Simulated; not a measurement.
# Te on Os(0001): change of the work function

How does Te on the hcp site change the work function of Os(0001) as the layer fills?

Calculated with an electronic-structure code; plane-wave DFT, r2SCAN, built-in PAW, in the first sound run; inputs show where later runs differ.

## Step 1: Set-up

The cell holds 4 atoms: 4 Os. Cell: a = 2.740 Å, b = 2.740 Å, c = 24.490 Å, α = 90.0°, β = 90.0°, γ = 60.0°. Vacuum lies along c.

## Step 2: The clean slab

The bare slab comes first, as the zero from which every change is counted. The two lowest layers are held at bulk places and the upper ones relax. The dipole correction removes the false field that a one-sided slab makes across the periodic vacuum, so each face gets a flat vacuum level of its own.

File input.yaml:

```yaml
crystal:
  lattice:
    - [2.74, 0.0, 0.0]
    - [1.37, 2.3729096064, 0.0]
    - [0.0, 0.0, 24.48969]
  atoms:
    - { symbol: Os, position: [0.6666666667, 0.6666666667, 0.3675015894] }
    - { symbol: Os, position: [0.0, 0.0, 0.4558338631] }
    - { symbol: Os, position: [0.6666666667, 0.6666666667, 0.5441661369] }
    - { symbol: Os, position: [0.0, 0.0, 0.6324984106] }
kpoints:
  mp_grid: { grid: [13, 13, 1] }
hamiltonian:
  xc: r2scan
scf:
  occupations: { method: fermi_dirac, width: 0.1 }
  convergence: { dr2_threshold: 1.0e-08 }
efield:
  axis: 3
  dipole_correction: true
  ramp_position: 0.97
  ramp_width: 0.06
relax:
  f_tol: 0.02
  max_steps: 60
  constraints: [{ sites: [0, 1] }]
output:
  write_potential: true
  write_density: true
  volumetric_format: npy
```

Launch:

```console
$ dft run input.yaml --threads 4 --pin off --max-ram 12288MiB --backend cpu --events-out ev --progress --plain --runs-dir out
```

Numbers of over 12 decimals in the logs are rounded to 6 here.

Output:

```text
Engine: dft, aarch64-unknown-linux-gnu
Pseudopotentials: kind: paw
Pseudopotential: Os, paw, valence charge 16, recommended cutoff 500 eV (meta_gga), Os.paw
Functional definition: r2SCAN
  parameter k0 = 0.174
  parameter k1 = 0.065
  parameter a1 = 4.9479
  exchange = r2scan_x(k0 = k0, k1 = k1, a1 = a1)
  correlation = r2scan_c
Crystal: 4 atoms, lattice volume = 159.226 Å³
Basis set: ecut = 500 eV, 3929 PW (Γ), exchange–correlation on 80×80×720 points (64 copies of the dense FFT grid, shifted against one another)
Bands: 39, of which v1, the nominal top of the filled ones, is band 32 counted from 1 (31 counted from 0)
Symmetry: 6 space group operations
k-points: 21 of 169 (time reversal used)
Non-local potential: Os, projectors of the file, l = 0: 3, l = 1: 2, l = 2: 2, l = 3: 1
PAW form: soft (Blöchl's): semilocal exchange-correlation on the pseudo side does not see the compensation charge
PAW frozen core: Os, regenerated for the run's functional (the file was generated under x = pbe(κ = 0.804, μ = 0.219515), c = pbe(β = 0.066725))
PAW one-centre angular grid: Os, 590 points (default); XC on 160 Gauss nodes
Initial density: superposition of atomic densities (neutral atoms: chi_scale 0, normalization atom), corrected by the library's trained network
Initial wavefunctions: pseudopotential atomic-orbital guess
Functional: x = r2scan, c = r2scan; τ floored in thin density (d = 2e-4 eV/Å³)
SCF iter   1: F=—  HF=-45587.777925 eV  |F-HF|=—  |Δ(HF+E_count)|=         —  Δρ=7.72e-3  dr2=2.18e-1  dr2_τ=7.48e-2  ethr=1.77e-3  p=0.000 e·Å  D=1.48e-14 V/Å  ΔV_dip=-0.00 eV  dr2_dipole=1.60e-7  V_vac-E_F(+/−)=5.59/5.59 eV  ⟨swp⟩=8.5  Hψ=4091  notcnv=0
efield: sawtooth ramp at fractional position 0.9700 (set: `efield.ramp_position`, or a place that a band, a saddle search or an elastic batch's reference lends), width 0.0600; the density the first Hamiltonian is built on has a dipole p = 0.000 e·Å; the dipole correction subtracts the counter field D = 1.48e-14 V/Å, which shifts the + side's vacuum level by -0.00 eV against the − side's; the planar-averaged density in the ramp window peaks in size at 3.8e-5 e/Å³
preconditioner: auto → LDOS  [metal: Δε(μ)=0.025 eV  Ē_g=5.879 eV  σ=0.100 eV  W_gap=0.06  n_scr=18 (ndim 8)  ℏωp=16.6 eV  f_vac=0.578  D(μ)=3.29/eV (n_scr^D=14)  β→1.0]
SCF iter   2: F=—  HF=-45587.867888 eV  |F-HF|=—  |Δ(HF+E_count)|=   9.00e-2  Δρ=2.81e-3  dr2=3.68e-2  dr2_τ=2.19e-3  ethr=3.41e-4  p=-0.000 e·Å  D=-3.68e-5 V/Å  ΔV_dip=0.00 eV  dr2_dipole=8.20e-7  V_vac-E_F(+/−)=5.41/5.41 eV  ⟨swp⟩=2.1  Hψ=1532  notcnv=0
SCF iter   3: F=—  HF=-45587.867402 eV  |F-HF|=—  |Δ(HF+E_count)|=   4.86e-4  Δρ=1.63e-3  dr2=1.52e-2  dr2_τ=8.28e-4  ethr=5.75e-5  p=-0.000 e·Å  D=-1.71e-6 V/Å  ΔV_dip=0.00 eV  dr2_dipole=1.22e-6  V_vac-E_F(+/−)=5.50/5.50 eV  ⟨swp⟩=3.3  Hψ=1817  notcnv=0
SCF iter   4: F=—  HF=-45587.864525 eV  |F-HF|=—  |Δ(HF+E_count)|=   2.88e-3  Δρ=5.21e-4  dr2=1.17e-3  dr2_τ=4.96e-5  ethr=2.38e-5  p=-0.000 e·Å  D=-2.36e-5 V/Å  ΔV_dip=0.00 eV  dr2_dipole=1.91e-7  V_vac-E_F(+/−)=5.48/5.48 eV  ⟨swp⟩=2.0  Hψ=1158  notcnv=0
SCF iter   5: F=—  HF=-45587.864420 eV  |F-HF|=—  |Δ(HF+E_count)|=   1.05e-4  Δρ=1.41e-4  dr2=9.93e-5  dr2_τ=4.17e-6  ethr=1.82e-6  p=-0.000 e·Å  D=-9.74e-6 V/Å  ΔV_dip=0.00 eV  dr2_dipole=3.09e-8  V_vac-E_F(+/−)=5.46/5.46 eV  ⟨swp⟩=2.5  Hψ=1305  notcnv=0
SCF iter   6: F=—  HF=-45587.864426 eV  |F-HF|=—  |Δ(HF+E_count)|=   5.90e-6  Δρ=3.16e-5  dr2=6.01e-6  dr2_τ=1.83e-7  ethr=1.55e-7  p=-0.000 e·Å  D=-1.05e-5 V/Å  ΔV_dip=0.00 eV  dr2_dipole=5.57e-9  V_vac-E_F(+/−)=5.46/5.45 eV  ⟨swp⟩=2.4  Hψ=1308  notcnv=0
SCF iter   7: F=—  HF=-45587.864513 eV  |F-HF|=—  |Δ(HF+E_count)|=   8.70e-5  Δρ=1.16e-5  dr2=2.61e-7  dr2_τ=2.53e-8  ethr=9.39e-9  p=0.000 e·Å  D=5.42e-7 V/Å  ΔV_dip=-0.00 eV  dr2_dipole=2.91e-10  V_vac-E_F(+/−)=5.45/5.45 eV  ⟨swp⟩=3.2  Hψ=1616  notcnv=0
SCF iter   8: F=—  HF=-45587.864513 eV  |F-HF|=—  |Δ(HF+E_count)|=   1.81e-7  Δρ=2.68e-6  dr2=2.33e-8  dr2_τ=3.22e-9  ethr=4.08e-10  p=-0.000 e·Å  D=-3.04e-6 V/Å  ΔV_dip=0.00 eV  dr2_dipole=1.87e-10  V_vac-E_F(+/−)=5.45/5.45 eV  ⟨swp⟩=3.3  Hψ=1750  notcnv=0
SCF iter   9: F=-45587.864513 eV  HF=-45587.864513 eV  |F-HF|=3.06e-9  |Δ(HF+E_count)|=   6.02e-9  Δρ=1.23e-6  dr2=7.05e-9  dr2_τ=4.30e-10  ethr=1.56e-11  p=0.000 e·Å  D=9.63e-7 V/Å  ΔV_dip=-0.00 eV  dr2_dipole=2.77e-12  V_vac-E_F(+/−)=5.45/5.45 eV  ⟨swp⟩=11.1  Hψ=6231  notcnv=0
SCF 1 converged in 9 iterations: F = -45587.864513 eV  dr2 = 7.05e-9
  greatest PAW one-centre occupation: 1.000 electrons in one spin orbital (limit 2), on the Os atom at site 1 (counted from 0), in its partial waves of l = 0
relax step   1: F+E_penalty+E_count = -45587.86451278 eV  Δ(F+E_penalty+E_count) = +0.000e0 eV  max|allowed force component| = 9.967e-1 eV/Å  Δτ_max = 0.0000 Å  (9 SCF iters, accepted)
Initial density: handed on by an earlier stage of this run
Initial wavefunctions: those handed on with the density
SCF iter   1: F=—  HF=-45587.169743 eV  |F-HF|=—  |Δ(HF+E_count)|=         —  Δρ=1.40e-2  dr2=3.63e0  dr2_τ=6.09e0  ethr=3.10e-3  p=0.000 e·Å  D=1.02e-6 V/Å  ΔV_dip=-0.00 eV  dr2_dipole=1.39e0  V_vac-E_F(+/−)=5.36/5.36 eV  ⟨swp⟩=5.5  Hψ=2356  notcnv=0
efield: sawtooth ramp at fractional position 0.9700 (set: `efield.ramp_position`, or a place that a band, a saddle search or an elastic batch's reference lends), width 0.0600; the density the first Hamiltonian is built on has a dipole p = 0.000 e·Å; the dipole correction subtracts the counter field D = 1.02e-6 V/Å, which shifts the + side's vacuum level by -0.00 eV against the − side's; the planar-averaged density in the ramp window peaks in size at 1.3e-5 e/Å³
preconditioner: auto → LDOS  [metal: Δε(μ)=0.059 eV  Ē_g=6.102 eV  σ=0.100 eV  W_gap=0.14  n_scr=18 (ndim 8)  ℏωp=16.6 eV  f_vac=0.587  D(μ)=3.08/eV (n_scr^D=14)  β→1.0]
SCF iter   2: F=—  HF=-45587.944126 eV  |F-HF|=—  |Δ(HF+E_count)|=   7.74e-1  Δρ=1.04e-2  dr2=1.07e0  dr2_τ=5.38e-2  ethr=3.10e-3  p=0.018 e·Å  D=2.08e-2 V/Å  ΔV_dip=-0.51 eV  dr2_dipole=3.10e-1  V_vac-E_F(+/−)=4.98/5.49 eV  ⟨swp⟩=2.2  Hψ=1452  notcnv=0
SCF iter   3: F=—  HF=-45587.842316 eV  |F-HF|=—  |Δ(HF+E_count)|=   1.02e-1  Δρ=3.42e-3  dr2=2.37e-1  dr2_τ=3.68e-3  ethr=1.68e-3  p=0.011 e·Å  D=1.27e-2 V/Å  ΔV_dip=-0.31 eV  dr2_dipole=9.93e-2  V_vac-E_F(+/−)=5.17/5.48 eV  ⟨swp⟩=2.2  Hψ=1299  notcnv=0
[...]
efield: sawtooth ramp at fractional position 0.9700 (set: `efield.ramp_position`, or a place that a band, a saddle search or an elastic batch's reference lends), width 0.0600; the density the first Hamiltonian is built on has a dipole p = 0.002 e·Å; the dipole correction subtracts the counter field D = 2.04e-3 V/Å, which shifts the + side's vacuum level by -0.05 eV against the − side's; the planar-averaged density in the ramp window peaks in size at 6.3e-6 e/Å³
preconditioner: auto → LDOS  [metal: Δε(μ)=0.022 eV  Ē_g=5.953 eV  σ=0.100 eV  W_gap=0.06  n_scr=18 (ndim 8)  ℏωp=16.6 eV  f_vac=0.581  D(μ)=3.24/eV (n_scr^D=14)  β→1.0]
SCF iter   2: F=—  HF=-45587.908016 eV  |F-HF|=—  |Δ(HF+E_count)|=   4.21e-3  Δρ=6.02e-4  dr2=2.18e-3  dr2_τ=5.48e-5  ethr=3.02e-6  p=0.001 e·Å  D=1.03e-3 V/Å  ΔV_dip=-0.03 eV  dr2_dipole=1.41e-4  V_vac-E_F(+/−)=5.41/5.44 eV  ⟨swp⟩=3.5  Hψ=1961  notcnv=0
SCF iter   3: F=—  HF=-45587.907601 eV  |F-HF|=—  |Δ(HF+E_count)|=   4.15e-4  Δρ=2.59e-4  dr2=3.81e-4  dr2_τ=4.79e-6  ethr=3.02e-6  p=0.001 e·Å  D=1.35e-3 V/Å  ΔV_dip=-0.03 eV  dr2_dipole=4.32e-5  V_vac-E_F(+/−)=5.40/5.44 eV  ⟨swp⟩=2.0  Hψ=1136  notcnv=0
SCF iter   4: F=—  HF=-45587.907553 eV  |F-HF|=—  |Δ(HF+E_count)|=   4.76e-5  Δρ=4.61e-5  dr2=2.97e-5  dr2_τ=3.48e-7  ethr=5.96e-7  p=0.001 e·Å  D=1.64e-3 V/Å  ΔV_dip=-0.04 eV  dr2_dipole=1.02e-5  V_vac-E_F(+/−)=5.40/5.44 eV  ⟨swp⟩=2.1  Hψ=1259  notcnv=0
SCF iter   5: F=—  HF=-45587.907550 eV  |F-HF|=—  |Δ(HF+E_count)|=   3.26e-6  Δρ=3.40e-5  dr2=8.40e-6  dr2_τ=1.12e-7  ethr=4.64e-8  p=0.001 e·Å  D=1.66e-3 V/Å  ΔV_dip=-0.04 eV  dr2_dipole=3.47e-6  V_vac-E_F(+/−)=5.39/5.43 eV  ⟨swp⟩=2.2  Hψ=1264  notcnv=0
SCF iter   6: F=—  HF=-45587.907625 eV  |F-HF|=—  |Δ(HF+E_count)|=   7.51e-5  Δρ=9.04e-6  dr2=3.54e-7  dr2_τ=1.90e-8  ethr=1.31e-8  p=0.002 e·Å  D=1.74e-3 V/Å  ΔV_dip=-0.04 eV  dr2_dipole=7.18e-8  V_vac-E_F(+/−)=5.39/5.44 eV  ⟨swp⟩=2.0  Hψ=1135  notcnv=0
SCF iter   7: F=—  HF=-45587.907625 eV  |F-HF|=—  |Δ(HF+E_count)|=   1.73e-8  Δρ=2.06e-6  dr2=3.04e-8  dr2_τ=2.07e-9  ethr=5.53e-10  p=0.002 e·Å  D=1.76e-3 V/Å  ΔV_dip=-0.04 eV  dr2_dipole=5.49e-9  V_vac-E_F(+/−)=5.39/5.44 eV  ⟨swp⟩=3.1  Hψ=1796  notcnv=0
SCF iter   8: F=-45587.907625 eV  HF=-45587.907625 eV  |F-HF|=2.76e-10  |Δ(HF+E_count)|=   1.46e-9  Δρ=5.82e-7  dr2=1.16e-9  dr2_τ=1.90e-10  ethr=1.56e-11  p=0.002 e·Å  D=1.76e-3 V/Å  ΔV_dip=-0.04 eV  dr2_dipole=2.18e-10  V_vac-E_F(+/−)=5.39/5.44 eV  ⟨swp⟩=10.6  Hψ=5778  notcnv=0
SCF 4 converged in 8 iterations: F = -45587.907625 eV  dr2 = 1.16e-9
relax step   4: F+E_penalty+E_count = -45587.90762524 eV  Δ(F+E_penalty+E_count) = -9.325e-4 eV  max|allowed force component| = 1.082e-2 eV/Å  Δτ_max = 0.0064 Å  (8 SCF iters, accepted)
NSCF: frozen V_eff on 21 k-points
the band table was solved once a step of the walk had ended and its energy, with any forces and stress, was formed, with the checks that follow a solve (3701 applications of the Hamiltonian). They found nothing against the state; the energy, forces and stress were not computed again (output.eigenvalues in the input reference)
iter 1 solved again at ethr=1.87e-12 eV; its pass at ethr=3.10e-3 eV (dr2=1.19e-9 eV) is discarded
SCF iter   1: F=—  HF=-45587.907625 eV  |F-HF|=—  |Δ(HF+E_count)|=         —  Δρ=5.83e-7  dr2=1.15e-9  dr2_τ=1.90e-10  ethr=1.87e-12  p=0.002 e·Å  D=1.76e-3 V/Å  ΔV_dip=-0.04 eV  dr2_dipole=2.18e-10  V_vac-E_F(+/−)=5.39/5.44 eV  ⟨swp⟩=2.2  Hψ=3537  notcnv=0
efield: sawtooth ramp at fractional position 0.9700 (kept from the solve that this one continues, or follows in the run), width 0.0600; the density the first Hamiltonian is built on has a dipole p = 0.002 e·Å; the dipole correction subtracts the counter field D = 1.76e-3 V/Å, which shifts the + side's vacuum level by -0.04 eV against the − side's; the planar-averaged density in the ramp window peaks in size at 6.3e-6 e/Å³
preconditioner: auto → LDOS  [metal: Δε(μ)=0.024 eV  Ē_g=5.955 eV  σ=0.100 eV  W_gap=0.06  n_scr=18 (ndim 8)  ℏωp=16.6 eV  f_vac=0.581  D(μ)=3.24/eV (n_scr^D=14)  β→1.0]
SCF iter   2: F=-45587.907625 eV  HF=-45587.907625 eV  |F-HF|=9.46e-11  |Δ(HF+E_count)|=  8.95e-10  Δρ=4.45e-7  dr2=5.84e-10  dr2_τ=7.47e-11  ethr=1.80e-12  p=0.002 e·Å  D=1.76e-3 V/Å  ΔV_dip=-0.04 eV  dr2_dipole=2.14e-12  V_vac-E_F(+/−)=5.39/5.44 eV  ⟨swp⟩=9.6  Hψ=5351  notcnv=0
SCF 5 converged in 2 iterations: F = -45587.907625 eV  dr2 = 5.84e-10
NSCF: frozen V_eff on 21 k-points
the band table was solved once a step of the walk had ended and its energy, with any forces and stress, was formed, with the checks that follow a solve (3587 applications of the Hamiltonian). They found nothing against the state; the energy, forces and stress were not computed again (output.eigenvalues in the input reference)
WARN: The output density's exchange-correlation potential varies sharply where the density is thin. Do not read a vacuum level from v_tot or v_xc, or from such a field of the output density. On a cell that repeats whose density bears no net charge and no dipole along the vacuum's axis use v_es (v_loc + v_h of the components); under efield.dipole_correction with no amplitude use v_es + v_field, which holds any externa [...]
SCF converged after 2 iterations
Free energy (F): -45587.907625 eV
Harris-Foulkes:  -45587.907625 eV  (|F-HF|=9.46e-11)
Internal energy: -45587.798238 eV  (E = F + TS)
E sigma→0 (E₀):  -45587.852931 eV
Entropy (-TS):   -0.109388 eV (-27.347 meV/atom)
Fermi energy:    5.595763 eV
Dipole field:    D = 0.001759 V/Å  (p = 0.001548 e·Å, saw-weighted, corrected)
Work function:   Φ+ = 5.3924 eV   Φ− = 5.4355 eV
Levels:          The Fermi level and band energies are counted from a zero that moves with the ramp; work functions are not
--- Per-component energies (eV) ---
  E_band       = -1606.611395
  E_kinetic    = 2245.464823
  E_local      = -103792.587481  (includes V_loc(G=0)·N_el)
  E_nonlocal   = -5.745562
  E_hartree    = 50994.671605
  E_xc         = -1007.476989
  E_vxc        = -1250.606331  (∫ρ·V_xc dr)
  E_paw        = -36155.466842  (= ΣΔE_a)
  E_vpaw       = -865.838303  (= ΣTr[D̂ρ^β])
  E_aug_tail   = -0.000588  (compensation charges beyond the density's cutoff)
  E_vtau       = 73.356780  (kinetic-family band-sum trace: ∫τ·v_τ [+ j·A + Jᵃ·Aᵃ] dr)
  E_efield     = 0.000001  (sawtooth field / dipole correction)
  E_vefield    = 0.002774  (∫n·V_field dr)
  E_ewald      = 42134.882846
  E_core_change = -1.540051  (= ΣΔE_core)
  E_smearing   = -0.109388  (= −TS)
  E_closure    = 0.000000  (closes the sum)
  Σ components = -45587.907625   (vs F -45587.907625, Δ=0.00e0)
--- Forces (eV/Å), atoms counted from 1 ---
  atom   1  Os     0.00000000    -0.00000000     0.95734291
  atom   2  Os    -0.00000000     0.00000000    -0.96687182
  atom   3  Os    -0.00000000    -0.00000000     0.01083608
  atom   4  Os    -0.00000000     0.00000000    -0.00128647
  max |Σ_I F_I| component: 2.07e-5 eV/Å
--- Band table (eV; the first three rows and the last of 21) ---
  k-point 0: bands = [... 28 lower, 3.1195, 3.3105, 3.3105, 4.7041, 4.7041, 4.9894, 6.0229, 6.0318, ... 3 higher]
  k-point 1: bands = [... 28 lower, 3.2767, 3.3106, 3.4825, 4.4317, 4.6474, 4.8852, 5.2670, 5.9638, ... 3 higher]
  k-point 2: bands = [... 28 lower, 3.2852, 3.6255, 3.8556, 3.9894, 4.4187, 4.7485, 5.1965, 5.8436, ... 3 higher]
  k-point 20: bands = [... 28 lower, 3.2022, 4.0682, 4.9454, 6.5304, 6.6184, 6.8943, 7.3054, 7.6003, ... 3 higher]
--- Relaxed structure (4 steps of the walk, 3 accepted, 0 SCFs on fresh bases) ---
  F+E_penalty+E_count = -45587.90762524 eV   max|allowed force component| = 1.082e-2 eV/Å
  atoms:
    - { symbol: Os, position: [0.666667, 0.666667, 0.3675015894] }
    - { symbol: Os, position: [0.0, 0.0, 0.4558338631] }
    - { symbol: Os, position: [0.666667, 0.666667, 0.543782] }
    - { symbol: Os, position: [-2.40476639738277e-18, 0, 0.628863] }
```

The job ended after 33 s (4 threads of Arm Neoverse V1, shared host; peak memory 0.77 GiB).

The steps of the relaxation:

| step | energy less that of the first step (eV) | largest force component (eV/Å) |
| --- | --- | --- |
| 1 | 0.0000 | 0.9967 |
| 2 | 0.0291 | 1.6064 |
| 3 | -0.0422 | 0.1922 |
| 4 | -0.0431 | 0.0108 |

Relaxation step 2 was tried and not accepted.

Forces are held to the 6 operations that the run works with; a distortion that breaks them can't arise in this run.

The atoms that moved most (Å):

```csv
atom,dx,dy,dz,length
Os4,0.000,0.000,-0.089,0.089
Os3,0.000,0.000,-0.009,0.009
```

The relaxed structure:

```xyz
4
Lattice="2.7400 0.0000 0.0000 1.3700 2.3729 0.0000 0.0000 0.0000 24.4897" Properties=species:S:1:pos:R:3
Os    2.7400    1.5819    9.0000
Os    0.0000    0.0000   11.1632
Os    2.7400    1.5819   13.3170
Os    0.0000    0.0000   15.4007
```

This step gave:

```yaml
energy_at_zero_smearing: -45587.8529 eV
work_function_upper_face: 5.392 eV
work_function_lower_face: 5.435 eV
dipole_along_the_normal: 0.001548 e·Å
step_between_the_vacuum_levels: -0.04309 eV
```

Running mean over 2.16323 Å of the planar mean; the ramp of the sawtooth is left out. Table of electron's electrostatic potential energy less the Fermi level by z:

```csv
z (Å),electron's electrostatic potential energy less the Fermi level (eV)
3.0,5.44
3.5,5.44
4.0,5.44
4.5,5.43
5.0,5.43
5.5,5.41
6.0,5.34
6.5,5.08
7.0,4.12
7.5,0.848
8.0,-4.90
8.5,-9.98
9.0,-12.0
9.5,-12.4
10.0,-12.6
10.5,-12.7
11.0,-12.8
11.5,-12.9
12.0,-13.0
12.5,-13.0
13.0,-13.0
13.5,-13.1
14.0,-13.5
14.5,-13.5
15.0,-12.9
15.5,-12.0
16.0,-9.27
16.5,-3.76
17.0,1.69
17.5,4.37
18.0,5.11
18.5,5.32
19.0,5.37
19.5,5.39
20.0,5.39
20.5,5.39
21.0,5.39
```

The relaxation took 4 steps and lowered the energy by 0.043 eV; the largest force on the free atoms ends at 0.011 eV/Å.

The work function of the upper face is 5.39 eV.

[end of part 1 of 5]

[Logs are printed without paths, hosts, clocks, repeated set-up lines and the standing remarks that a program may print on its own settings, such as how far it seeks lower states.]

[Hosts, paths, dates, database ids (printed as entryN), source tags and the programs' standing remarks are cut or masked in the printed files.]

[Maps of the electrostatic potential energy from the program leave out the sawtooth potential of an applied field or a dipole correction, so their vacuum need not be flat; planar profiles and work functions include it.]
